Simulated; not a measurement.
**Simulated STM of V(100)-p(2x2)-Ce, top site**

What would an STM show on V(100)-p(2x2)-Ce, top site at several biases?

Main program and level: unnamed code; plane-wave DFT, PBE, built-in PAW, in the first sound run; inputs show where later runs differ.

This is a report of a sequence of runs, with most program output left out.

**1. Set-up**

The cell holds 21 atoms: 20 V and 1 Ce. Its edges and angles: a = 6.040 Å, b = 6.040 Å, c = 26.681 Å, α = 90.0°, β = 90.0°, γ = 90.0°. Vacuum lies along c.

**2. Relaxation**

The structure is relaxed first, because levels and dipoles at a surface follow the positions of the outer atoms.

input.yaml

```yaml
crystal:
  lattice:
    - [6.04, 0.0, 0.0]
    - [0.0, 6.04, 0.0]
    - [0.0, 0.0, 26.6806999327]
  atoms:
    - { symbol: V, position: [0.0, 0.0, 0.3185823468] }
    - { symbol: V, position: [0.0, 0.5, 0.3185823468] }
    - { symbol: V, position: [0.5, 0.0, 0.3185823468] }
    - { symbol: V, position: [0.5, 0.5, 0.3185823468] }
    - { symbol: V, position: [0.25, 0.25, 0.3751775638] }
    - { symbol: V, position: [0.25, 0.75, 0.3751775638] }
    - { symbol: V, position: [0.75, 0.25, 0.3751775638] }
    - { symbol: V, position: [0.75, 0.75, 0.3751775638] }
    - { symbol: V, position: [0.0, 0.0, 0.4317727807] }
    - { symbol: V, position: [0.0, 0.5, 0.4317727807] }
    - { symbol: V, position: [0.5, 0.0, 0.4317727807] }
    - { symbol: V, position: [0.5, 0.5, 0.4317727807] }
    - { symbol: V, position: [0.25, 0.25, 0.4883679976] }
    - { symbol: V, position: [0.25, 0.75, 0.4883679976] }
    - { symbol: V, position: [0.75, 0.25, 0.4883679976] }
    - { symbol: V, position: [0.75, 0.75, 0.4883679976] }
    - { symbol: V, position: [0.0, 0.0, 0.5449632145] }
    - { symbol: V, position: [0.0, 0.5, 0.5449632145] }
    - { symbol: V, position: [0.5, 0.0, 0.5449632145] }
    - { symbol: V, position: [0.5, 0.5, 0.5449632145] }
    - { symbol: Ce, position: [0.0, 0.0, 0.6814176532] }
kpoints:
  mp_grid: { grid: [5, 5, 1] }
hamiltonian:
  xc: pbe
scf:
  occupations: { method: fermi_dirac, width: 0.1 }
  convergence: { dr2_threshold: 1.0e-08 }
efield:
  axis: 3
  dipole_correction: true
  ramp_position: 0.97
  ramp_width: 0.06
relax:
  f_tol: 0.015
  max_steps: 90
  constraints: [{ sites: [0, 1, 2, 3, 4, 5, 6, 7] }]
output:
  write_potential: true
  write_density: true
  volumetric_format: npy
```

The run is started by

```
dft run input.yaml --threads 4 --pin off --max-ram 12288MiB --backend cpu --events-out ev --progress --plain --runs-dir out
```

The job ended after 13 min (4 threads of Arm Neoverse V2, shared host; peak memory 3.3 GiB).

This run has no spin polarisation, although Ce and V can carry a moment.

Step by step:

| step | energy less that of the first step (eV) | largest force component (eV/Å) |
| --- | --- | --- |
| 1 | 0.0000 | 1.3036 |
| 2 | -0.4926 | 1.3392 |
| 3 | -0.8077 | 1.3935 |
| 4 | -1.0908 | 1.4215 |
| 5 | -1.3706 | 1.4142 |
| 6 | -1.6499 | 1.4331 |
| 7 | -1.9477 | 1.5957 |
| 8 | -2.2961 | 1.6495 |
| 9 | -2.4726 | 1.4837 |
| 10 | -2.6009 | 0.5898 |
| 11 | -2.6388 | 0.1679 |
| 12 | -2.6474 | 0.2361 |
| 13 | -2.6517 | 0.0259 |
| 14 | -2.6519 | 0.0065 |

Forces are held to the 8 operations that the run works with; a distortion that breaks them can't arise in this run.

The atoms that moved most (Å):

```
atom      dx      dy      dz  length
Ce21   0.000   0.000  -1.837   1.837
 V17   0.000   0.000  -0.334   0.334
 V18   0.000   0.000  -0.209   0.209
 V19   0.000   0.000  -0.209   0.209
 V20   0.000   0.000  -0.201   0.201
  V9   0.000   0.000  -0.077   0.077
 V16  -0.034  -0.034  -0.040   0.062
 V15  -0.034   0.034  -0.040   0.062
```

Numbers from this step:

```yaml
energy_at_zero_smearing: -64811.5732 eV
work_function_upper_face: 2.716 eV
work_function_lower_face: 3.833 eV
dipole_along_the_normal: 0.2253 e·Å
step_between_the_vacuum_levels: -1.118 eV
```

The relaxation took 14 steps and lowered the energy by 2.7 eV; the largest force on the free atoms ends at 0.0065 eV/Å.

The work function of the upper face is 2.72 eV.

**3. Images and spectra**

This step: plane-wave DFT, PBE, built-in PAW; Tersoff-Hamann images.

In the Tersoff-Hamann model the current follows the density of the states between the Fermi level and the bias, at the tip's place. That density is a faint tail, so the mesh is dense, empty bands are added and converged tightly, and narrow windows give the spectrum.

input.yaml

```yaml
crystal:
  lattice:
    - [6.04, 0.0, 0.0]
    - [0.0, 6.04, 0.0]
    - [0.0, 0.0, 26.6806999327]
  atoms:
    - { symbol: V, position: [0.0, 0.0, 0.3185823468] }
    - { symbol: V, position: [0.0, 0.5, 0.3185823468] }
    - { symbol: V, position: [0.5, 0.0, 0.3185823468] }
    - { symbol: V, position: [0.5, 0.5, 0.3185823468] }
    - { symbol: V, position: [0.25, 0.25, 0.3751775638] }
    - { symbol: V, position: [0.25, 0.75, 0.3751775638] }
    - { symbol: V, position: [0.75, 0.25, 0.3751775638] }
    - { symbol: V, position: [0.75, 0.75, 0.3751775638] }
    - { symbol: V, position: [0.0, 0.0, 0.4288770965] }
    - { symbol: V, position: [0.0, 0.5, 0.4304323568] }
    - { symbol: V, position: [0.5, 0.0, 0.4304323568] }
    - { symbol: V, position: [0.5, 0.5, 0.4307833848] }
    - { symbol: V, position: [0.2555495127, 0.2555495127, 0.4868600292] }
    - { symbol: V, position: [0.2555495127, 0.7444504873, 0.4868600292] }
    - { symbol: V, position: [0.7444504873, 0.2555495127, 0.4868600292] }
    - { symbol: V, position: [0.7444504873, 0.7444504873, 0.4868600292] }
    - { symbol: V, position: [0.0, 0.0, 0.5324350195] }
    - { symbol: V, position: [0.0, 0.5, 0.5371474062] }
    - { symbol: V, position: [0.5, 0.0, 0.5371474062] }
    - { symbol: V, position: [0.5, 0.5, 0.5374292094] }
    - { symbol: Ce, position: [0.0, 0.0, 0.6125655476] }
kpoints:
  mp_grid: { grid: [10, 10, 1] }
hamiltonian:
  xc: pbe
scf:
  occupations: { method: fermi_dirac, width: 0.05 }
  convergence: { dr2_threshold: 1.0e-09 }
  n_extra_bands: 39
efield:
  axis: 3
  dipole_correction: true
  ramp_position: 0.97
  ramp_width: 0.06
output:
  band_densities:
    - { e_range: [-0.1, 0] }
    - { e_range: [-0.5, 0] }
    - { e_range: [-1.0, 0] }
    - { e_range: [0, 0.1] }
    - { e_range: [0, 0.5] }
    - { e_range: [0, 1.0] }
    - { e_range: [-2.0, -1.8] }
    - { e_range: [-1.8, -1.6] }
    - { e_range: [-1.6, -1.4] }
    - { e_range: [-1.4, -1.2] }
    - { e_range: [-1.2, -1.0] }
    - { e_range: [-1.0, -0.8] }
    - { e_range: [-0.8, -0.6] }
    - { e_range: [-0.6, -0.4] }
    - { e_range: [-0.4, -0.2] }
    - { e_range: [-0.2, 0.0] }
    - { e_range: [0.0, 0.2] }
    - { e_range: [0.2, 0.4] }
    - { e_range: [0.4, 0.6] }
    - { e_range: [0.6, 0.8] }
    - { e_range: [0.8, 1.0] }
    - { e_range: [1.0, 1.2] }
    - { e_range: [1.2, 1.4] }
    - { e_range: [1.4, 1.6] }
    - { e_range: [1.6, 1.8] }
    - { e_range: [1.8, 2.0] }
  band_residual_tolerance: 0.0001
  dos: { projected: true, e_range: [-5, 4] }
  write_potential: true
  write_density: true
  volumetric_format: npy
```

Wall time 8.6 min (4 threads); peak memory 6.5 GiB.

Numbers from this step:

```
energy at zero smearing        : -64811.5934 eV
work function, upper face      : 2.703 eV
work function, lower face      : 3.868 eV
dipole along the normal        : 0.2349 e·Å
decay constant at -0.1 V       : 0.8696 Å⁻¹
decay constant at -0.5 V       : 0.8509 Å⁻¹
decay constant at -1 V         : 0.8512 Å⁻¹
decay constant at +0.1 V       : 0.8177 Å⁻¹
decay constant at +0.5 V       : 0.8527 Å⁻¹
decay constant at +1 V         : 0.7124 Å⁻¹
step between the vacuum levels : -1.165 eV
```

Tip height over the top atom over a1 and a2. Constant current at the density 2.110e-05 e/Å^3, sample bias +0.1 V.

Values in Å, 12 rows by 16 columns, each cell a mean:
```
4.27 4.26 4.24 4.20 4.14 4.09 4.04 4.00 4.00 4.03 4.07 4.12 4.18 4.22 4.26 4.27
4.25 4.23 4.20 4.16 4.10 4.03 3.98 3.94 3.94 3.97 4.01 4.08 4.14 4.19 4.23 4.24
4.19 4.18 4.14 4.08 4.01 3.94 3.87 3.83 3.82 3.86 3.91 3.99 4.06 4.12 4.17 4.19
4.12 4.10 4.06 3.99 3.90 3.81 3.73 3.67 3.66 3.71 3.78 3.87 3.96 4.04 4.09 4.12
4.05 4.03 3.98 3.90 3.80 3.68 3.58 3.51 3.50 3.55 3.64 3.76 3.87 3.95 4.02 4.05
4.01 3.99 3.93 3.85 3.74 3.61 3.49 3.40 3.39 3.46 3.56 3.69 3.81 3.91 3.98 4.01
4.02 4.00 3.94 3.86 3.75 3.62 3.51 3.42 3.41 3.47 3.58 3.70 3.82 3.91 3.98 4.01
4.07 4.05 4.00 3.92 3.82 3.71 3.62 3.55 3.54 3.59 3.68 3.79 3.89 3.97 4.04 4.06
4.14 4.12 4.08 4.02 3.93 3.84 3.77 3.71 3.71 3.75 3.81 3.90 3.99 4.06 4.11 4.14
4.21 4.19 4.16 4.11 4.04 3.97 3.91 3.86 3.86 3.89 3.94 4.01 4.08 4.14 4.18 4.20
4.26 4.24 4.21 4.17 4.11 4.05 4.00 3.97 3.96 3.99 4.03 4.09 4.15 4.20 4.24 4.25
4.28 4.27 4.24 4.20 4.15 4.09 4.05 4.01 4.01 4.03 4.07 4.13 4.18 4.23 4.26 4.27
```
Columns: a1 from 0 to 0.978; rows upwards: a2 from 0 to 0.978.

Tip height over the top atom over a1 and a2. Constant current at the density 1.160e-03 e/Å^3, sample bias +0.5 V.

Ten even steps from '0' (1.51 Å) to '9' (2.73 Å):
```
77899999998889999999987
88999999998888999999988
99999999888888899999999
99999998877777888999999
99999888776666778899999
99999877665555667889999
99998776544444556788999
99988765433223445678999
99887654321112345678899
99887653210001234567889
88877643210000124567888
88877643210000124567888
98887653210000134567888
99887654321111234677899
99987765332222345678899
99988765543333456788999
99998876655445567789999
99999887766666677889999
99999988777777788999999
99999998888778889999999
88999999988888899999998
78899999998889999999987
67899999999889999999987
```
Columns: a1 from 0 to 0.978; rows upwards: a2 from 0 to 0.978.

Tip height over the top atom over a1 and a2. Constant current at the density 9.542e-05 e/Å^3, sample bias +0.5 V.

Ten even steps from '_' (3.46 Å) to '@' (4.15 Å):
```
@@@@@@@@@@@@@@@@@@%%%%%%%%%%@@@@@@@@@@@@@@@@@@
@@@@@@@@@@@@@@@@%%%%%%%%%%%%%%@@@@@@@@@@@@@@@@
@@@@@@@@@@@@@@%%%%%%%%%%%%%%%%%%@@@@@@@@@@@@@@
@@@@@@@@@@@@%%%%%%############%%%%%%@@@@@@@@@@
@@@@@@@@@@%%%%####**********######%%%%@@@@@@@@
@@@@@@@@%%%%##****++++++++++****####%%%%@@@@@@
@@@@@@%%%%##****++==========++++**####%%@@@@@@
@@@@%%%%####**++==----::----====++**##%%%%@@@@
@@@@%%%%##**++==--::::....::--==++**####%%%%@@
%%%%%%####**++--::....____..::--==++**##%%%%%%
%%%%%%##**++==--::..________..--==++**##%%%%%%
%%%%%%##**++==--::..________..::==++**##%%%%%%
%%%%%%####**==--::..______..::--==++**##%%%%%%
@@%%%%%%##**++==--::........::--==++**##%%%%%%
@@@@%%%%##**++==----::::::::--==++**##%%%%%%@@
@@@@@@%%%%##**++====--------==++****##%%%%@@@@
@@@@@@%%%%####**++++======++++****##%%%%@@@@@@
@@@@@@@@%%%%####******++++****####%%%%@@@@@@@@
@@@@@@@@@@%%%%%%######****######%%%%@@@@@@@@@@
@@@@@@@@@@@@%%%%%%%%########%%%%%%@@@@@@@@@@@@
@@@@@@@@@@@@@@@@%%%%%%%%%%%%%%%%@@@@@@@@@@@@@@
@@@@@@@@@@@@@@@@@@%%%%%%%%%%@@@@@@@@@@@@@@@@@@
@@@@@@@@@@@@@@@@@@@@%%%%%%%%@@@@@@@@@@@@@@@@@@
```
Columns: a1 from 0 to 0.978; rows upwards: a2 from 0 to 0.978.

Tip height over the top atom over a1 and a2. Constant current at the density 9.314e-05 e/Å^3, sample bias -0.5 V.

Ten even steps from '_' (3.42 Å) to '@' (4.32 Å):
```
@@@@@@@@@@%%%%##******++******####%%%%@@@@@@@@
@@@@@@@@%%%%####****++++++****####%%%%@@@@@@@@
@@@@@@@@%%%%####****++++++++****####%%%%@@@@@@
@@@@@@%%%%####****++++++++++++****##%%%%%%@@@@
%%%%%%%%####****++==========++++**####%%%%%%%%
%%%%%%####****++====------====++++**######%%%%
########****++====----::::----==++++****######
####******++====--::::..::::::--==++++****####
********++====--::..........::::--==++++******
****++++++==--::....________..::--====++++****
**++++++====--::..__________..::::--==++++++**
**++++++====--::..__________....::--==++++++++
****++++====--::....________..::----==++++++**
******++++==----::....____....::--====++******
********++++==--::::........::--====++********
######****++++==----::::::::--====++****######
%%%%######**++++==----------====++****######%%
%%%%%%%%####**++++============++****####%%%%%%
@@@@%%%%%%####**++++======++++****####%%%%%%@@
@@@@@@%%%%%%##****++++++++++****####%%%%@@@@@@
@@@@@@@@%%%%####****++++++++****##%%%%@@@@@@@@
@@@@@@@@@@%%%%##******++++****####%%%%@@@@@@@@
@@@@@@@@@@%%%%##**************####%%%%@@@@@@@@
```
Columns: a1 from 0 to 0.978; rows upwards: a2 from 0 to 0.978.

Density over a1 and a2. Constant height 4 Å over the top atom, sample bias +0.1 V.

Ten even steps from '0' (0.88 × 1e-5 e/Å³) to '9' (3.38 × 1e-5 e/Å³):
```
99998876555555566788999
99998776554445566788999
99988765544444556778899
98887665443334455677888
88776654433333344567788
77766543322222334456777
76665433221111223445666
66554332111111122345566
55544321100000112334555
55443221100000011234455
54443221000000011233445
54443221000000011233445
55443221000000011233445
55543321100000012234455
65554322110001112344555
66654432211111123345566
77665443222222233456677
87776544332222334566778
88877654433333445667888
99887765544444456678899
99988766554444556778999
99998776555445566788999
99998876655555567789999
```
Columns: a1 from 0 to 0.978; rows upwards: a2 from 0 to 0.978.

The local density of states 4 A over the top atom by energy, zero at the Fermi level; values in e/(Å³ eV):

| energy (eV) | mean over the cell | over Ce (atom 21) |
| --- | --- | --- |
| -1.90 | 3.6e-6 | 7.7e-6 |
| -1.70 | 3.9e-6 | 7.9e-6 |
| -1.50 | 2.2e-6 | 7.8e-7 |
| -1.30 | 3.7e-6 | 3.8e-6 |
| -1.10 | 7.8e-6 | 1.3e-5 |
| -0.90 | 2.1e-5 | 4.7e-5 |
| -0.70 | 2.0e-4 | 3.4e-4 |
| -0.50 | 3.8e-4 | 7.9e-4 |
| -0.30 | 2.0e-4 | 3.1e-4 |
| -0.10 | 7.0e-5 | 9.0e-5 |
| -0.05 | 3.1e-5 | 3.3e-5 |
| 0.05 | 2.1e-4 | 3.4e-4 |
| 0.10 | 1.9e-4 | 2.8e-4 |
| 0.30 | 1.8e-4 | 2.0e-4 |
| 0.50 | 5.9e-4 | 8.2e-4 |
| 0.70 | 0.00265 | 0.00750 |
| 0.90 | 0.00187 | 0.00568 |
| 1.10 | 9.9e-4 | 0.00280 |
| 1.30 | 4.0e-4 | 7.7e-4 |
| 1.50 | 5.2e-4 | 0.00103 |
| 1.70 | 0.00129 | 0.00208 |

States from -1 to 0 eV. Table of planar mean of the window's density by height over the top atom:

| height over the top atom (Å) | planar mean of the window's density (e/Å³) |
| --- | --- |
| 1.50 | 0.00697 |
| 1.75 | 0.00529 |
| 2.00 | 0.00390 |
| 2.25 | 0.00280 |
| 2.50 | 0.00196 |
| 2.75 | 0.00135 |
| 3.00 | 9.1e-4 |
| 3.25 | 6.1e-4 |
| 3.50 | 4.1e-4 |
| 3.75 | 2.7e-4 |
| 4.00 | 1.8e-4 |
| 4.25 | 1.1e-4 |
| 4.50 | 7.4e-5 |
| 4.75 | 4.7e-5 |
| 5.00 | 3.0e-5 |
| 5.25 | 1.9e-5 |
| 5.50 | 1.2e-5 |
| 5.75 | 7.7e-6 |
| 6.00 | 4.9e-6 |
| 6.25 | 3.1e-6 |
| 6.50 | 1.9e-6 |
| 6.75 | 1.2e-6 |
| 7.00 | 7.5e-7 |
| 7.25 | 4.7e-7 |

Projected DOS per atom over height of the atomic layer and energy from the Fermi level. Layers: V4 V4 V4 V4 V4 Ce from below.

Values in states/eV, 22 rows by 6 columns, each cell a mean:
```
 2.6  1.8  1.2  1.0  1.1  0.8
 2.7  1.0  1.3  0.6  1.5  1.5
 1.5  0.5  0.7  0.5  1.6  3.5
 2.6  0.8  1.0  0.7  2.1 17.7
 3.8  1.2  0.9  1.1  1.9 21.7
 1.8  0.9  0.8  1.0  1.5  8.7
 2.1  1.3  1.3  1.4  1.9  2.9
 2.0  1.4  1.7  1.4  2.0  2.6
 2.4  2.0  2.4  1.9  2.1  1.3
 1.6  1.8  1.7  1.8  1.5  0.9
 1.4  1.3  0.8  1.2  1.4  1.3
 1.1  1.4  0.9  1.3  1.4  1.2
 1.3  1.4  1.2  1.2  1.2  0.5
 1.3  1.4  1.4  1.4  1.2  0.7
 0.6  1.1  1.5  1.4  0.9  0.4
 0.5  0.6  0.9  0.7  0.6  0.3
 0.3  0.4  0.5  0.4  0.3  0.1
 0.2  0.3  0.3  0.3  0.2  0.1
 0.2  0.2  0.2  0.2  0.2  0.0
 0.1  0.2  0.1  0.2  0.1  0.0
 0.2  0.2  0.2  0.2  0.2  0.1
 0.1  0.1  0.1  0.1  0.1  0.0
```
Columns: height of the atomic layer (Å) from 8.5 to 16.3 (not evenly spaced); rows upwards: energy from the Fermi level (eV) from -4.97 to 1.68.

Band density in the ca plane at fractional y = 0.000, with atoms of V and Ce within 0.2 Å of it.

Ten steps, logarithmic in the rise over the least value, from '0' (0.00 Å⁻³) to '9' (0.18 Å⁻³), each cell a mean:
```
34688631114664101368644689741000000000000000
23454321113333111245433555431000000000000000
12222211011111111222223332110000000000000000
11112210011111111122222221100000000000000000
11122210011111101112222211000000000000000000
22233321012222111233332211000000000000000000
23566521013554211367652110000000000000000000
34788731014674111269852100000000000000000000
34687631014664111368752100000000000000000000
23454321013333111245543110000000000000000000
12222210011111111122332211000000000000000000
11112210011111111112222221000000000000000000
11122210011111111222223332110000000000000000
22233321112222111233333443221000000000000000
24576531124553111256534577631000000000000000
35799731114774001378734699840000000000000000
```
Columns run along c (16.0 Å, from fractional 0.28 to 0.87 of the cell), rows up along a (6.0 Å). Atoms in or near the plane, at fractional coordinates: V at (0.32, 0.00), V at (0.32, 0.50), V at (0.43, 0.00), V at (0.43, 0.50), V at (0.53, 0.00), V at (0.54, 0.50), Ce at (0.61, 0.00).

Band density in the ca plane at fractional y = 0.000, with atoms of V and Ce within 0.2 Å of it.

Ten steps, logarithmic in the rise over the least value, from '0' (0.00 × 1e-1 Å⁻³) to '9' (8.85 × 1e-1 Å⁻³), each cell a mean:
```
35788743236885223578755789741100000000000000
23455432234444322355555555421100000000000000
22233222223222222233333322221100000000000000
11222211122222222222222211211100000000000000
12222221222222222233222111111000000000000000
23344332223333222334432211111000000000000000
34677643234665322467753211110000000000000000
35799743225885223479863211110000000000000000
35788743225775222468863211110000000000000000
23565432234444322346542211110000000000000000
22233322222222222233322111111000000000000000
12222211122222222222222211111100000000000000
12222211222222222223333222221100000000000000
22344322233333222233444443321100000000000000
34677543235665322467655677631100000000000000
35899753226885123589855799851000000000000000
```
Columns run along c (16.0 Å, from fractional 0.28 to 0.87 of the cell), rows up along a (6.0 Å). Atoms in or near the plane, at fractional coordinates: V at (0.32, 0.00), V at (0.32, 0.50), V at (0.43, 0.00), V at (0.43, 0.50), V at (0.53, 0.00), V at (0.54, 0.50), Ce at (0.61, 0.00).

Band density in the ca plane at fractional y = 0.000, with atoms of V and Ce within 0.2 Å of it.

Ten steps, logarithmic in the rise over the least value, from '0' (0.0 Å⁻³) to '9' (1.5 Å⁻³), each cell a mean:
```
35799743336886334589765688741110000000000000
23566533345564333456555555421110000000000000
22344332334333322333333322221100000000000000
12233322233333222333332222211100000000000000
12233322233333323333322211111100000000000000
23455433334444333445432221111000000000000000
24688643335776333468764221111000000000000000
35899753336996334589974321110000000000000000
35799743336886333579864321110000000000000000
23566543335665333456643221111000000000000000
22344332333333333344332221111000000000000000
12233322233333322333322221111100000000000000
12233322333333222333333222221100000000000000
23455433344444323344444433321110000000000000
24687643346775333577655677531110000000000000
35899753237996334689865699751110000000000000
```
Columns run along c (16.0 Å, from fractional 0.28 to 0.87 of the cell), rows up along a (6.0 Å). Atoms in or near the plane, at fractional coordinates: V at (0.32, 0.00), V at (0.32, 0.50), V at (0.43, 0.00), V at (0.43, 0.50), V at (0.53, 0.00), V at (0.54, 0.50), Ce at (0.61, 0.00).

By hand: a state at energy E under a flat barrier decays with κ = 0.512 √(barrier in eV) Å⁻¹. For the window at +0.1 V the mean barrier is 2.70 − (+0.05) = 2.65 eV, so κ = 0.83 Å⁻¹ for states at the zone centre; the fit gives 0.82 Å⁻¹. The two agree.

Over the biases and setpoints the corrugation runs from 0.34 to 1.9 Å.

(Continued in part 2 of 2.)

[Logs are printed without paths, hosts, clocks, repeated set-up lines and the standing remarks that a program may print on its own settings, such as how far it seeks lower states.]

[Hosts, paths, dates, database ids (printed as entryN), source tags and the programs' standing remarks are cut or masked in the printed files.]
